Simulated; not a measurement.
# Fluorite-type ZrO2, displaced supercell (96 atoms) in motion

Wanted: a short trajectory of fluorite-type ZrO2, displaced supercell (96 atoms) with its pair distributions.

Calculated with an electronic-structure code; Kohn-Sham DFT, PBEsol, PAW (set soft_2), plane waves.

## Step 1: Starting point

The cell holds 96 atoms: 32 Zr and 64 O. Its edges and angles: a = 10.140 Å, b = 10.140 Å, c = 10.140 Å, α = 90.0°, β = 90.0°, γ = 90.0°. It derives from ZrO2 (fluorite-type), repeated 2×2×2. Fluorite-type ZrO2 (a = 5.07 Å), 2 x 2 x 2 conventional cells; every coordinate displaced by a Gaussian of 0.09 Å.

What the set-up can't give: The Brillouin zone is sampled at Γ only, in a cell whose shortest periodic width is 10 Å.

## Step 2: Single point at the start

A single point comes first, to see the forces before anything moves.

input.yaml

```yaml
crystal:
  lattice:
    - [10.14, 0.0, 0.0]
    - [0.0, 10.14, 0.0]
    - [0.0, 0.0, 10.14]
  atoms:
    - { symbol: Zr, position: [0.00108, 0.01155, 0.00548] }
    - { symbol: O, position: [0.13218, 0.12372, 0.11893] }
    - { symbol: O, position: [0.38007, 0.37397, 0.37561] }
    - { symbol: Zr, position: [0.98575, 0.24968, 0.24693] }
    [... 86 atom lines left out ...]
    - { symbol: Zr, position: [0.75284, 0.51639, 0.74308] }
    - { symbol: O, position: [0.86311, 0.64255, 0.88025] }
    - { symbol: O, position: [0.62905, 0.87845, 0.62334] }
    - { symbol: Zr, position: [0.75429, 0.7335, 0.51243] }
    - { symbol: O, position: [0.87744, 0.86482, 0.61443] }
    - { symbol: O, position: [0.61146, 0.6274, 0.86638] }
kpoints:
  mp_grid: { grid: [1, 1, 1] }
hamiltonian:
  xc: pbesol
scf:
  occupations: { method: fermi_dirac, width: 0.078 }
output:
  forces: true
```

Launch:

```sh
> dft run input.yaml --threads 4 --pin off --max-ram 8192MiB --backend cpu --events-out ev --progress --plain --runs-dir out
```

Elapsed: 17 s, on 4 threads of Arm Neoverse V2, shared host; peak memory 1.6 GiB; 63 s of CPU time.

Read from the output:

| Item | Value |
| --- | --- |
| free energy | -168159.3737 eV |
| free energy per atom | -1751.6601 eV/atom |
| SCF cycles | 10 |
| r.m.s. force component | 1.907 eV/Å |
| longest force | 7.542 eV/Å |
| Fermi energy | 13.93 eV |

The r.m.s. force component of 1.9 eV/Å sets the starting point.

Length of the force by element:

```csv
element,coordination,atoms,mean length of the force (eV/Å),spread,least,most
O,all,64,2.63,1.30,0.431,7.21
Zr,all,32,3.54,1.72,0.636,7.54
```

## Step 3: Dynamics started at 900 K

A Nosé–Hoover thermostat steers the temperature while disturbing the dynamics little. The time step is 1.0 fs.

Changes to input.yaml since step 2:

```diff
@@ -15 +15,8 @@
   forces: true
+md:
+  timestep: 1.0
+  n_steps: 190
+  ensemble: nvt_nose_hoover
+  temperature: 900
+  initial_velocities: maxwell_boltzmann
+  seed: 3685
```

Elapsed: 29 min, on 4 threads; peak memory 1.8 GiB.

The program notes that it switched symmetry off.

The trajectory, sampled:

```csv
time (fs),T (K),potential (meV/atom),conserved (meV/atom)
0.0,900,0.0,0.00
13.0,1521,-80.1,-0.27
25.0,1196,-41.6,-0.10
38.0,1188,-45.5,-0.16
51.0,1208,-54.2,-0.19
63.0,1197,-59.0,-0.16
76.0,1286,-77.6,-0.19
89.0,1129,-63.7,-0.17
101.0,1209,-78.7,-0.21
114.0,1132,-74.0,-0.17
127.0,1160,-82.4,-0.22
139.0,1074,-75.9,-0.18
152.0,1087,-82.5,-0.20
165.0,1051,-82.8,-0.22
177.0,988,-79.0,-0.20
190.0,1035,-89.5,-0.22
```

Mean square displacement from the first frame to the last: Zr 0.057 Å², O 0.15 Å².

Mean square displacement against time lag:

```csv
time lag (fs),O (Å²),Zr (Å²)
1.0,1.9e-4,2.7e-5
4.0,0.00309,4.3e-4
8.0,0.0120,0.00168
12.0,0.0254,0.00371
16.0,0.0416,0.00642
20.0,0.0584,0.00968
24.0,0.0740,0.0134
28.0,0.0871,0.0174
32.0,0.0970,0.0216
36.0,0.104,0.0258
40.0,0.108,0.0301
44.0,0.110,0.0342
48.0,0.111,0.0382
51.0,0.112,0.0410
55.0,0.114,0.0446
59.0,0.118,0.0479
63.0,0.122,0.0509
67.0,0.127,0.0535
71.0,0.133,0.0559
75.0,0.138,0.0579
79.0,0.143,0.0597
83.0,0.146,0.0612
87.0,0.148,0.0624
91.0,0.149,0.0633
95.0,0.149,0.0641
```

Over the second half of 190 fs the temperature averages 1096 K, falling from about 1181 to 1006 K (means over the first and last quarter of that half). The conserved energy stays within 0.28 meV/atom. From first frame to last O has the largest mean square displacement, 0.15 Å² at the end; the farthest move is 0.68 Å. The mean temperature of 1096 K lies well off the 900 K of the input, so the thermostat hasn't yet brought the run to equilibrium. The run spans 0.19 ps, too short for its means to be equilibrium values.

## Step 4: Structure statistics late in the run

The g(r) is a mean over the second half; what follows it is taken at the last frame.

Bonds before and after, by the cutoffs listed below:

```csv
pair,bonds before,bonds after,mean before (Å),mean after (Å),spread before (Å),spread after (Å)
O-Zr,256,256,2.203,2.218,0.123,0.207
```

Density 6.28 g/cm³, 10.86 Å³ an atom.

Mean of 13 frames. Pair distribution functions g(r), in bins of 0.2 Å:

```csv
r (Å),total,O-O,O-Zr,Zr-Zr
1.80,0.09,0.00,0.19,0.00
2.00,1.77,0.00,3.99,0.00
2.20,1.94,0.14,4.21,0.00
2.40,1.52,1.79,1.65,0.00
2.60,1.57,2.99,0.54,0.00
2.80,0.56,1.07,0.18,0.00
3.00,0.23,0.47,0.04,0.00
3.20,0.42,0.93,0.00,0.04
3.40,0.92,1.33,0.02,2.90
3.60,1.48,1.34,0.17,7.35
3.80,1.00,1.08,0.72,1.82
4.00,1.24,0.83,1.97,0.01
4.20,1.81,0.96,3.11,0.00
4.40,1.44,1.06,2.19,0.00
4.60,0.53,0.60,0.60,0.00
4.80,0.22,0.37,0.06,0.26
5.00,0.60,0.88,0.09,1.55
5.20,0.88,1.00,0.70,1.14
5.40,1.21,0.98,1.71,0.08
5.60,1.33,1.34,1.64,0.00
5.80,0.95,1.41,0.72,0.04
6.00,0.96,1.52,0.27,1.46
6.20,1.42,1.55,0.45,4.79
6.40,1.19,1.02,1.23,1.71
6.60,0.94,0.41,1.69,0.07
6.80,0.61,0.27,1.10,0.03
7.00,0.57,0.55,0.52,0.86
7.20,1.00,0.99,0.84,1.68
```

Bonds by pair of elements; cutoffs follow the first minimum of g(r), held within bounds set by covalent radii, and pairs that aren't listed don't count as bonded:

```csv
pair A-B,cutoff (Å),bonds,mean length (Å),spread (Å),shortest (Å),B about A,A about B
O-Zr,3.21,256,2.22,0.207,1.89,4,8
```

How many atoms have how many bonded neighbours:

```csv
element,mean,4,8
O,4,64,0
Zr,8,0,32
```

Bond angles, per cent of each kind in bins of 5°:

```csv
angle (°),O-Zr-O,Zr-O-Zr
55–60,0.6,0.0
60–65,5.5,0.0
65–70,12.5,0.0
70–75,14.8,0.0
75–80,7.5,0.0
80–85,1.9,0.0
85–90,1.2,0.3
90–95,2.8,3.6
95–100,3.5,13.0
100–105,6.6,22.9
105–110,8.8,16.9
110–115,7.1,17.4
115–120,6.4,13.5
120–125,3.9,7.8
125–130,2.1,3.4
130–135,0.4,1.0
135–140,0.1,0.0
140–145,0.0,0.0
145–150,0.0,0.0
150–155,0.1,0.0
155–160,2.6,0.0
160–165,2.9,0.0
165–170,3.5,0.0
170–175,3.4,0.0
175–180,1.9,0.0
```

Bond angles (no mean is given where the spread exceeds 20°):

```csv
angle,count,mean (°),spread (°)
O-Zr-O,896,-,-
Zr-O-Zr,384,109,8.9
```

First main peaks of g(r), for some of the pairs, lie near 2.57 Å (O-O), 2.09 Å (O-Zr) and 3.58 Å (Zr-Zr). Counting bonds as in the table, all O atoms have 4 and all Zr atoms have 8 bonded neighbours.

## Step 5: Single point at the last frame

The last frame is solved once more, with the analyses that the dynamics left out.

input.yaml

```yaml
crystal:
  lattice:
    - [10.14, 0.0, 0.0]
    - [0.0, 10.14, 0.0]
    - [0.0, 0.0, 10.14]
  atoms:
    - { symbol: Zr, position: [0.98163, 0.00169, 0.99685] }
    - { symbol: O, position: [0.11455, 0.12972, 0.10377] }
    - { symbol: O, position: [0.32912, 0.3553, 0.34866] }
    - { symbol: Zr, position: [0.99736, 0.25618, 0.25166] }
    [... 86 atom lines left out ...]
    - { symbol: Zr, position: [0.75055, 0.48656, 0.7495] }
    - { symbol: O, position: [0.91685, 0.63331, 0.91963] }
    - { symbol: O, position: [0.63957, 0.86663, 0.62843] }
    - { symbol: Zr, position: [0.74625, 0.76454, 0.49971] }
    - { symbol: O, position: [0.88462, 0.87957, 0.59863] }
    - { symbol: O, position: [0.65845, 0.63296, 0.86471] }
kpoints:
  mp_grid: { grid: [1, 1, 1] }
hamiltonian:
  xc: pbesol
scf:
  occupations: { method: fixed }
output:
  forces: true
  stress: true
  populations: true
  dos:
    method: { smearing: { sigma: 0.08 } }
    de: 0.1
    projected: { site_lists: { O: [O], Zr: [Zr] } }
  eigenvalues: true
  write_density: true
  write_potential: true
  volumetric_format: npy
```

Wall time 28 s (4 threads); peak memory 1.6 GiB; 1.8 min of CPU time.

Numbers from this run:

```yaml
free_energy: -168167.9662 eV
free_energy_per_atom: -1751.7496 eV/atom
scf_cycles: 9
pressure: 10.56 GPa
r_m_s_force_component: 1.173 eV/Å
longest_force: 4.684 eV/Å
fermi_energy: 12.14 eV
spacing_of_highest_filled_and_lowest_empty_level: 3.366 eV
spilling_of_the_projection: 0.004458
```

Length of the force by element:

```csv
element,coordination,atoms,mean length of the force (eV/Å),spread,least,most
O,all,64,1.82,0.846,0.424,4.68
Zr,all,32,1.92,0.79,0.796,4.10
```

Löwdin charges by element (they lack the spilled electrons, 0.036 e an atom on average):

```csv
element,coordination,atoms,mean charge (e),spread,least,most
O,all,64,-0.637,0.023,-0.690,-0.565
Zr,all,32,1.38,0.0367,1.30,1.44
```

Density of states as counts of states in windows of 1 eV (from the Fermi level), total and the larger projections:

```csv
from (eV),to (eV),total,O p,Zr d,O s
-18,-17,25.0,0.1,2.6,17.9
-17,-16,66.9,0.3,7.7,52.0
-16,-15,34.1,0.1,2.8,28.5
-15,-7,0.0,0.0,0.0,0.0
-7,-6,2.4,1.5,0.7,0.0
-6,-5,32.0,21.8,8.8,0.1
-5,-4,80.9,56.9,20.6,0.4
-4,-3,63.3,49.5,9.7,1.0
-3,-2,76.4,64.1,8.2,1.0
-2,-1,64.9,56.0,6.6,0.6
-1,0,62.4,57.2,3.6,0.3
0,1,1.6,1.5,0.1,0.0
1,3,0.0,0.0,0.0,0.0
3,4,26.0,2.7,22.4,0.2
4,5,64.2,7.4,54.4,0.6
```

The curve was stored every 0.10 eV, coarse against its broadening of 0.08 eV, so these counts are rough.

With fixed occupations the program's Fermi level is the highest filled level; weight inside the gap is the broadening of levels at its edges.

Between -26 and -18 eV lie 117 more states.

The stored curve holds about 627 of the 768 electrons; the rest, give or take the few that broadening carries across the Fermi level, lie in deeper levels below its range.

The levels nearest the highest filled one (over half full), pooled over k-points and spins:

```csv
level less the highest filled one (eV),occupation
-0.332,2
-0.298,2
-0.230,2
-0.196,2
-0.117,2
0,2
3.37,0
3.38,0
3.47,0
3.60,0
3.61,0
3.66,0
```

Mean Löwdin charges: O -0.64, Zr +1.38 e (they miss 0.45 % of the electrons, so they add up to more than the cell's charge). The largest share in the top eV of filled states is O p (93 % of the projected weight), and in the lowest eV of empty states Zr d (88 % of the projected weight).

## Step 6: What came out

| Quantity | Value |
| --- | --- |
| mean temperature, second half | 1096 K |
| temperature swing, second half | 71.23 K |
| slope of the conserved energy against time, by least squares | -0.4061 meV/atom/ps |
| free energy per atom | -1751.7496 eV/atom |
| density | 6.28 g/cm³ |
| pressure | 10.56 GPa |
| r.m.s. force component | 1.173 eV/Å |
| gap (highest filled to lowest empty level) | 3.366 eV |
| wall time of the 3 DFT runs | 30 min |

Over the second half of 190 fs the temperature averages 1096 K, falling from about 1181 to 1006 K (means over the first and last quarter of that half). The conserved energy stays within 0.28 meV/atom. The mean temperature of 1096 K lies well off the 900 K of the input, so the thermostat hasn't yet brought the run to equilibrium. The run spans 0.19 ps, too short for its means to be equilibrium values. Counting bonds as in the table, all O atoms have 4 and all Zr atoms have 8 bonded neighbours. The highest filled and lowest empty levels differ by 3.37 eV at Γ alone; the mesh holds the band edges only if they fold onto it, so the gap at this level can be narrower or closed, while semilocal functionals tend to narrow gaps against experiment.

Caveats: The stress is far from hydrostatic: its diagonal is 9.9, 9.3, 12.6 GPa, compression counted positive. The pressure of 11 GPa is that of one thermal frame at a volume set beforehand, without the kinetic term.

[Logs are printed without paths, hosts, clocks, repeated set-up lines and the standing remarks that a program may print on its own settings, such as how far it seeks lower states.]

[Hosts, paths, dates, database ids (printed as entryN), source tags and the programs' standing remarks are cut or masked in the printed files.]
